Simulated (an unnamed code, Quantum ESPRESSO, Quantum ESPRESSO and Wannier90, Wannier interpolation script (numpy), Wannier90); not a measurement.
# 2H TaSe2 monolayer: spin Hall conductivity from Wannier functions

How well does 2H TaSe2 monolayer turn a charge current into a spin current?

Main program and level: Quantum ESPRESSO and Wannier90; PBE, plane waves, spinors with spin–orbit coupling; Wannier interpolation.

### Step 1. Set-up

The cell holds 3 atoms: 1 Ta and 2 Se. Its edges and angles: a = 3.695 Å, b = 3.695 Å, c = 16.760 Å, α = 90.0°, β = 90.0°, γ = 120.0°. own sheet built from covalent radii, 13 A of vacuum; start for a relaxation. Vacuum lies along c.

 

### Step 2. Coarse relaxation

The built sheet is only a guess, so atoms and in-plane cell are relaxed first, cheaply: no spin–orbit coupling and a coarse mesh. The height of the cell is held.

Contents of input.yaml:

```yaml
crystal:
  lattice:
    - [3.6946, 0.0, 0.0]
    - [-1.8473, 3.199617, 0.0]
    - [0.0, 0.0, 16.76]
  atoms:
    - { symbol: Ta, position: [0.0, 0.0, 0.5] }
    - { symbol: Se, position: [0.33333333, 0.66666667, 0.61205341] }
    - { symbol: Se, position: [0.33333333, 0.66666667, 0.38794659] }
kpoints:
  mp_grid: { grid: [5, 5, 1] }
scf:
  occupations: { method: fermi_dirac, width: 0.05 }
  max_iter: 100
  lower_state_search: "off"
hamiltonian:
  xc: pbe
  pseudopotentials: { kind: paw, paw: { folder: soft_1 } }
relax:
  adjacent_minimum: "off"
  f_tol: 0.05
  max_steps: 40
  cell: { fix: [c, alpha, beta] }
```

On the command line:

```sh
> dft run input.yaml --threads 4 --pin off --max-ram 10240MiB --backend cpu --events-out ev --progress --plain --runs-dir out
```

Numbers of over 12 decimals in the logs are rounded to 6 here.

Log:

```text
Engine: dft, aarch64-unknown-linux-gnu
Pseudopotentials: kind: paw
Pseudopotential: Ta, paw, valence charge 13, recommended cutoff 420 eV (normal), soft_1/Ta.paw
Pseudopotential: Se, paw, valence charge 16, recommended cutoff 420 eV (normal), soft_1/Se.paw
Functional definition: PBE
  parameter kappa = 0.804
  parameter beta = 0.066725
  exchange = pbe_x(kappa = kappa, mu = beta*pi^2/3)
[...]
F+E_penalty+E_count = -20873.88687253 eV   max|allowed force component| = 2.008e-3 eV/Å   (the final SCF, on the basis selected at the relaxed cell)
  cell:  # Å, volume = 175.8099 Å³
    - [3.480321, 0, 0]
    - [-1.740161, 3.014047, 0]
    - [0, 0, 16.76]
  atoms:
    - { symbol: Ta, position: [3.700743442989876e-17, 3.289549685743081e-17, 0.5] }
    - { symbol: Se, position: [0.333333, 0.666667, 0.599562] }
    - { symbol: Se, position: [0.333333, 0.666667, 0.400438] }
[key lines of the parts left out:]
SCF converged after 6 iterations
Free energy (F): -20873.886873 eV
Fermi energy:    0.795144 eV
P = ⅓ Tr σ = -0.0315 GPa (-0.315 kbar)
```

Wall time 3.5 s (4 threads of Arm Neoverse V2, shared host); peak memory 0.39 GiB; 12 s of CPU time.

Step by step:

```tsv
step	energy less that of the first step (eV)	largest force component (eV/Å)	pressure (GPa)	volume (Å³)
1	0.0000	2.8024	-6.60	198.13
2	-0.9150	0.8120	-3.27	192.57
3	-1.1224	0.5589	1.19	174.00
4	-1.1420	0.1494	-0.22	175.43
5	-1.1435	0.0026	-0.03	175.81
6*	-1.1427	0.0020	-0.03	175.81
```

Relaxation steps marked * repeat the geometry before them on a plane-wave basis chosen anew for their cell, so energy and pressure can jump there.

Forces are held to the 12 operations that the run works with; a distortion that breaks them can't arise in this run.

```tsv
cell as run	before	after	change
a (Å)	3.695	3.480	-5.8 %
b (Å)	3.695	3.480	-5.8 %
```

The atoms that moved most (Å, along periodic axes as changes of fractional coordinates times the final cell, across vacuum about the mean position):

```tsv
atom	dx	dy	dz	length
Se3	0.000	0.000	0.209	0.209
Se2	0.000	0.000	-0.209	0.209
```

Final coordinates:

```xyz
3
Lattice="3.4803 0.0000 0.0000 -1.7402 3.0140 0.0000 0.0000 0.0000 16.7600" Properties=species:S:1:pos:R:3
Ta    0.0000    0.0000    8.3800
Se    0.0000    2.0094   10.0487
Se    0.0000    2.0094    6.7113
```

### Step 3. Relaxation

A finer mesh and a tighter force limit finish the relaxation; a new start also renews the basis for the changed cell.

input.yaml, the sections that differ from step 2:

```yaml
crystal:
  lattice:
    - [3.4803213969, 0.0, 0.0]
    - [-1.7401606985, 3.0140467431, 0.0]
    - [0.0, 0.0, 16.76]
  atoms:
    - { symbol: Ta, position: [0.0, 0.0, 0.5] }
    - { symbol: Se, position: [0.3333333333, 0.6666666667, 0.5995623543] }
    - { symbol: Se, position: [0.3333333333, 0.6666666667, 0.4004376457] }
kpoints:
  mp_grid: { grid: [8, 8, 1] }
relax:
  adjacent_minimum: "off"
  f_tol: 0.01
  max_steps: 60
  cell: { fix: [c, alpha, beta] }
# scf, hamiltonian: as in step 2
```

Log:

```text
[...]
Crystal: 3 atoms, lattice volume = 175.810 Å³
Basis set: ecut = 420 eV, 3435 PW (Γ), exchange–correlation on 48×48×240 points (8 copies of the dense FFT grid, shifted against one another)
Bands: 27, of which v1, the nominal top of the filled ones, is band 23 counted from 1 (22 counted from 0)
Symmetry: 12 space group operations
[...]
k-points: 10 of 64 (time reversal used)
[...]
P = ⅓ Tr σ = -0.0209 GPa (-0.209 kbar)
--- Relaxed structure (3 steps of the walk, 2 accepted, 1 SCFs on fresh bases) ---
[...]
cell:  # Å, volume = 174.9116 Å³
    - [3.471418, 2.8793568308300644e-11, 0.0]
    - [-1.735709, 3.006337, 0.0]
    - [0.0, 0.0, 16.76]
  atoms:
    - { symbol: Ta, position: [0.0, -2.8783559898885975e-17, 0.500000] }
    - { symbol: Se, position: [0.333333, 0.666667, 0.600068] }
    - { symbol: Se, position: [0.333333, 0.666667, 0.399932] }
[key lines of the parts left out:]
SCF converged after 4 iterations
Free energy (F): -20873.868850 eV
Fermi energy:    0.726339 eV
```

It took 3.5 s on 4 threads; peak memory 0.37 GiB.

Relaxation path:

```tsv
step	energy less that of the first step (eV)	largest force component (eV/Å)	pressure (GPa)	volume (Å³)
1	0.0000	0.0797	-0.01	175.81
2	0.0043	0.2413	-0.19	173.30
3	-0.0011	0.0056	-0.02	174.91
4*	-0.0011	0.0055	-0.02	174.91
```

Relaxation steps marked * repeat the geometry before them on a plane-wave basis chosen anew for their cell, so energy and pressure can jump there. Relaxation step 2 was tried and not accepted.

Forces are held to the 12 operations that the run works with; a distortion that breaks them can't arise in this run.

```tsv
cell as run	before	after	change
a (Å)	3.480	3.471	-0.3 %
b (Å)	3.480	3.471	-0.3 %
```

The relaxed structure:

```
Ta Se
1.0
     3.47142    0.00000    0.00000
    -1.73571    3.00634    0.00000
     0.00000    0.00000   16.76000
Ta Se
1 2
Cartesian
  0.0000 0.0000 8.3800
  0.0000 2.0042 10.0571
  0.0000 2.0042 6.7029
```

The relaxations use PAW potentials, the runs below norm-conserving ones.

### Step 4. SCF on spinors

A spin Hall current needs spin–orbit coupling here, so the states are spinors from the start. The run fixes the density and the energy scale for the windows of the Wannier step.

Contents of scf.in:

```
&control
  calculation = 'scf', prefix = 'w', outdir = './tmp', pseudo_dir = './pseudo'
/
&system
  ibrav = 0, nat = 3, ntyp = 2
  ecutwfc = 73
  occupations = 'smearing', smearing = 'fd', degauss = 0.003675
  nbnd = 59
  noncolin = .true., lspinorb = .true.
/
&electrons
  conv_thr = 1e-09, mixing_beta = 0.4, mixing_mode = 'local-TF', electron_maxstep = 100
/
CELL_PARAMETERS angstrom
 3.47141848 0.00000000 0.00000000
 -1.73570924 3.00633659 0.00000000
 0.00000000 0.00000000 16.76000000
ATOMIC_SPECIES
 Ta 1.0 Ta.upf
 Se 1.0 Se.upf
ATOMIC_POSITIONS crystal
 Ta 0.00000000 -0.00000000 0.50000000
 Se 0.33333333 0.66666667 0.60006794
 Se 0.33333333 0.66666667 0.39993206
K_POINTS automatic
 9 9 1 0 0 0
```

On the command line:

```sh
> OMP_NUM_THREADS=1 mpirun -n 4 pw.x -nk 4 -in scf.in > scf.out
```

Log:

```text
[excerpt: banner, timings and solver notes left out]
Program PWSCF v.7.5 starts
     bravais-lattice index     =            0
     lattice parameter (alat)  =       6.5600  a.u.
     unit-cell volume          =    1180.3619 (a.u.)^3
     number of atoms/cell      =            3
     number of atomic types    =            2
     number of electrons       =        45.00
     number of Kohn-Sham states=           59
     kinetic-energy cutoff     =      73.0000  Ry
     charge density cutoff     =     292.0000  Ry
     scf convergence threshold =      1.0E-09
     mixing beta               =       0.4000
     number of iterations used =            8  local-TF  mixing
     Exchange-correlation= PBE
                           (   1   4   3   4   0   0   0)
     Non magnetic calculation with spin-orbit
     celldm(1)=   6.560030  celldm(2)=   0.000000  celldm(3)=   0.000000
     celldm(4)=   0.000000  celldm(5)=   0.000000  celldm(6)=   0.000000
     crystal axes: (cart. coord. in units of alat)
               a(1) = (   1.000000   0.000000   0.000000 )
               a(2) = (  -0.500000   0.866025   0.000000 )
               a(3) = (   0.000000   0.000000   4.827998 )
     reciprocal axes: (cart. coord. in units 2 pi/alat)
               b(1) = (  1.000000  0.577350 -0.000000 )
               b(2) = (  0.000000  1.154701  0.000000 )
               b(3) = (  0.000000 -0.000000  0.207125 )
     PseudoPot. # 1 for Ta read from file:
     ./pseudo/Ta.upf
     Pseudo is Norm-conserving + core correction, Zval = 13.0
     Generated using ONCVPSP code by D. R. Hamann
     PseudoPot. # 2 for Se read from file:
     ./pseudo/Se.upf
     Pseudo is Norm-conserving + core correction, Zval = 16.0
     Generated using ONCVPSP code by D. R. Hamann
     atomic species   valence    mass     pseudopotential
     Ta               13.00     1.00000     Ta( 1.00)
     Se               16.00     1.00000     Se( 1.00)
     12 Sym. Ops. (no inversion) found
   Cartesian axes
     site n.     atom                  positions (alat units)
         1        Ta     tau(   1) = (   0.0000000   0.0000000   2.4139988  )
         2        Se     tau(   2) = (  -0.0000000   0.5773503   2.8971266  )
         3        Se     tau(   3) = (  -0.0000000   0.5773503   1.9308710  )
     number of k points=    12  Fermi-Dirac smearing, width (Ry)=  0.0037
                       cart. coord. in units 2pi/alat
        k(    1) = (   0.0000000   0.0000000   0.0000000), wk =   0.0123457
[... cut ...]
    -3.7162  -3.6922  -2.9504  -2.8363  -2.7655  -2.7201  -1.8494  -1.7352
    -1.4302  -1.2211  -0.3111  -0.2284   0.8756   1.1387   3.5302   3.7033
     4.2399   4.2687   4.5138   4.5707   5.8924   5.8995   7.5359   7.6151
     8.0156   8.0821   8.3805
          k = 0.2222 0.5132 0.0000 ( 12462 PWs)   bands (ev):
   -66.9838 -66.9838 -46.7552 -46.7549 -46.7548 -46.7547 -46.7249 -46.7246
   -46.7243 -46.7238 -45.8675 -45.8670 -45.8670 -45.8670 -45.8439 -45.8426
   -45.8424 -45.8423 -45.8282 -45.8279 -45.8268 -45.8264 -39.8838 -39.8775
   -31.2639 -31.2380 -31.1626 -31.1564 -11.4249 -11.3148 -11.1197 -11.1132
    -3.9749  -3.8792  -3.4359  -3.3469  -2.5318  -2.4670  -2.0186  -1.8633
    -1.7847  -1.6280  -0.5753  -0.5731   1.1603   1.4625   3.5181   3.6267
     4.4368   4.7749   4.8800   4.8844   5.8600   6.0040   6.7843   6.8804
     8.2489   8.5529   9.2191
          k = 0.3333 0.5774 0.0000 ( 12495 PWs)   bands (ev):
   -66.9834 -66.9834 -46.7553 -46.7549 -46.7549 -46.7546 -46.7251 -46.7248
   -46.7244 -46.7238 -45.8674 -45.8672 -45.8672 -45.8667 -45.8441 -45.8428
   -45.8425 -45.8423 -45.8284 -45.8280 -45.8268 -45.8264 -39.8864 -39.8789
   -31.2684 -31.2328 -31.1759 -31.1636 -11.3276 -11.1945 -11.0695 -11.0634
    -3.6304  -3.6042  -3.5287  -3.4579  -2.8565  -2.7083  -2.3599  -2.2584
    -1.8483  -1.6093  -0.7549  -0.6992   1.4816   1.8646   3.0807   3.0954
     4.6449   4.6780   4.9983   5.3231   6.0629   6.2780   7.1225   7.1779
     7.3570   7.6906   9.6482
     the Fermi energy is     1.0380 ev
!    total energy              =    -615.50023493 Ry
     estimated scf accuracy    <          1.1E-10 Ry
     smearing contrib. (-TS)   =      -0.00148723 Ry
     internal energy E=F+TS    =    -615.49874771 Ry
     The total energy is F=E-TS. E is the sum of the following terms:
     one-electron contribution =   -2002.21265444 Ry
     hartree contribution      =     996.37968223 Ry
     xc contribution           =    -126.49037249 Ry
     ewald contribution        =     516.82459699 Ry
     convergence has been achieved in  14 iterations
     XML data file, charge density, pseudopotentials, collected wavefunctions
     Called by init_run:
     Called by electrons:
     Called by c_bands:
     Called by *egterg:
     Called by h_psi:
     General routines
     Parallel routines
=------------------------------------------------------------------------------=
   JOB DONE.
=------------------------------------------------------------------------------=
=------------------------------------------------------------------------------=
   JOB DONE.
=------------------------------------------------------------------------------=
```

Read from the output:

| Quantity | Value |
| --- | --- |
| Fermi energy | 1.038 eV |

The run, held to time reversal, converged; its Fermi energy lies at 1.04 eV on this program's zero.

### Step 5. States along a path

A path that lies mostly off the mesh serves as the test of the interpolation.

Contents of bands.in:

```
&control
  calculation = 'bands', prefix = 'w', outdir = './tmp', pseudo_dir = './pseudo', verbosity = 'low'
/
&system
  ibrav = 0, nat = 3, ntyp = 2
  ecutwfc = 73
  occupations = 'smearing', smearing = 'fd', degauss = 0.003675
  nbnd = 59
  noncolin = .true., lspinorb = .true.
/
&electrons
  conv_thr = 1e-09, mixing_beta = 0.4, mixing_mode = 'local-TF', electron_maxstep = 100, diago_full_acc = .true.
/
CELL_PARAMETERS angstrom
 3.47141848 0.00000000 0.00000000
 -1.73570924 3.00633659 0.00000000
 0.00000000 0.00000000 16.76000000
ATOMIC_SPECIES
 Ta 1.0 Ta.upf
 Se 1.0 Se.upf
ATOMIC_POSITIONS crystal
 Ta 0.00000000 -0.00000000 0.50000000
 Se 0.33333333 0.66666667 0.60006794
 Se 0.33333333 0.66666667 0.39993206
K_POINTS crystal_b
4
 0.00000000 0.00000000 0.00000000 10
 0.50000000 0.00000000 0.00000000 10
 0.33333333 0.33333333 0.00000000 10
 0.00000000 0.00000000 0.00000000 10
```

On the command line:

```sh
> OMP_NUM_THREADS=1 mpirun -n 4 pw.x -nk 4 -in bands.in > bands.out
```

Log:

```text
[excerpt: banner, timings and solver notes left out]
[banner, memory and clock lines left out]
     bravais-lattice index     =            0
     lattice parameter (alat)  =       6.5600  a.u.
     unit-cell volume          =    1180.3619 (a.u.)^3
     number of atoms/cell      =            3
     number of atomic types    =            2
     number of electrons       =        45.00
     number of Kohn-Sham states=           59
     kinetic-energy cutoff     =      73.0000  Ry
     charge density cutoff     =     292.0000  Ry
     Exchange-correlation= PBE
[...]
-46.7244 -46.7244 -45.8687 -45.8687 -45.8685 -45.8685 -45.8428 -45.8428
   -45.8422 -45.8422 -45.8284 -45.8284 -45.8272 -45.8272 -39.8439 -39.8439
   -31.1537 -31.1537 -31.0756 -31.0756 -12.9982 -12.9982 -11.8191 -11.8191
    -4.4002  -4.4002  -0.9846  -0.9846  -0.9818  -0.9818  -0.5225  -0.5225
    -0.0696  -0.0696   0.2545   0.2545   1.7196   1.7196   4.0072   4.0072
     4.1575   4.1575   4.2611   4.2611   4.4235   4.4235   5.0318   5.0318
     6.1606   6.1606   6.2206
     XML data file, pseudopotentials, collected wavefunctions
```

Hardware: 4 MPI ranks.

### Step 6. Non-self-consistent run

This interface needs every point of a uniform mesh, without symmetry, and many empty states for the outer window.

Contents of nscf.in:

```
&control
  calculation = 'nscf', prefix = 'w', outdir = './tmp', pseudo_dir = './pseudo', verbosity = 'low'
/
&system
  ibrav = 0, nat = 3, ntyp = 2
  ecutwfc = 73
  occupations = 'smearing', smearing = 'fd', degauss = 0.003675
  nbnd = 122
  noncolin = .true., lspinorb = .true.
  nosym = .true., noinv = .true.
/
&electrons
  conv_thr = 1e-09, mixing_beta = 0.4, mixing_mode = 'local-TF', electron_maxstep = 100, diago_full_acc = .true.
/
CELL_PARAMETERS angstrom
 3.47141848 0.00000000 0.00000000
 -1.73570924 3.00633659 0.00000000
 0.00000000 0.00000000 16.76000000
ATOMIC_SPECIES
 Ta 1.0 Ta.upf
 Se 1.0 Se.upf
ATOMIC_POSITIONS crystal
 Ta 0.00000000 -0.00000000 0.50000000
 Se 0.33333333 0.66666667 0.60006794
 Se 0.33333333 0.66666667 0.39993206
K_POINTS crystal
25
 0.0000000000 0.0000000000 0.0000000000 0.04000000
 0.0000000000 0.2000000000 0.0000000000 0.04000000
 0.0000000000 0.4000000000 0.0000000000 0.04000000
 ... (the rest of the uniform mesh)
```

On the command line:

```sh
> OMP_NUM_THREADS=1 mpirun -n 4 pw.x -nk 4 -in nscf.in > nscf.out
```

Log:

```text
[excerpt: banner, timings and solver notes left out]
[banner, memory and clock lines left out]
     bravais-lattice index     =            0
     lattice parameter (alat)  =       6.5600  a.u.
     unit-cell volume          =    1180.3619 (a.u.)^3
     number of atoms/cell      =            3
     number of atomic types    =            2
     number of electrons       =        45.00
     number of Kohn-Sham states=          122
     kinetic-energy cutoff     =      73.0000  Ry
     charge density cutoff     =     292.0000  Ry
[...]
15.7316  15.7544  16.0607  16.0716  16.2156  16.2225  16.4801  16.4902
    17.3498  17.3677  18.0608  18.1005  18.2126  18.2908  18.4952  18.4961
    18.9514  18.9711  19.6702  19.7397  20.1766  20.1996  20.3096  20.4262
    20.8561  20.8633  21.1702  21.2315  21.2678  21.2838  22.0679  22.0776
    22.3430  22.4994
     the Fermi energy is     1.1098 ev
     (compare with:     1.0380 eV, computed in scf)
     XML data file, pseudopotentials, collected wavefunctions
```

### Step 7. The interface to Wannier90

Overlaps between neighbouring points give spreads and the position operator; the spin matrices serve the spin current.

Contents of pw2wan.in:

```
&inputpp
  outdir = './tmp', prefix = 'w', seedname = 'w'
  write_mmn = .true., write_amn = .true., write_spn = .true., spn_formatted = .true.
/
```

On the command line:

```sh
> OMP_NUM_THREADS=1 mpirun -n 4 pw2wannier90.x -in pw2wan.in > pw2wannier90.out
```

Log:

```text
[excerpt: banner, timings and solver notes left out]
[banner, memory and clock lines left out]
     Reading nscf_save data
     ./tmp/w.save/
     IMPORTANT: XC functional enforced from input :
     Exchange-correlation= PBE
                           (   1   4   3   4   0   0   0)
     Any further DFT definition will be discarded
     Please, verify this is what you really want
     Reading collected, re-writing distributed wavefunctions
      Spin CASE ( non-collinear )
  Wannier mode is: standalone
  -----------------
  *** Reading nnkp
  -----------------
[...]
0.000000    0.000000    2.413999  2  1  1    1.000000
[... cut ...]
  *** Compute  A projections
  Number of local k points =       25
  AMN calculated
  ---------------
  *** Compute  M
  ---------------
  Number of local k points =       25
  MMN calculated
  ------------------
  *** Compute  Spin
  ------------------
  Number of local k points =       25
  SPIN calculated
  *** Orbital terms are not computed
  *** SHC terms are not computed
  ----------------
  *** Write bands
  ----------------
  *** Plot info is not printed
  *** Parity info is not printed
  ------------
  *** Stop pp
  ------------
     Internal routines:
     Internal routines:
```

Hardware: 4 MPI ranks.

[end of part 1 of 3]

[Logs and program files are shortened in this print: banners, set-up blocks, solver, clock and traceback lines can be left out without a mark of their own.]

[Logs are printed without paths, hosts, clocks, repeated set-up lines and the standing remarks that a program may print on its own settings, such as how far it seeks lower states.]

[Hosts, paths, dates, database ids (printed as entryN), source tags and the programs' standing remarks are cut or masked in the printed files.]

[Where a cell is said to come from a database of computed structures, the database is the Materials Project.]

[Lattice constants of own cells that a recipe calls measured were typed without a cited source.]
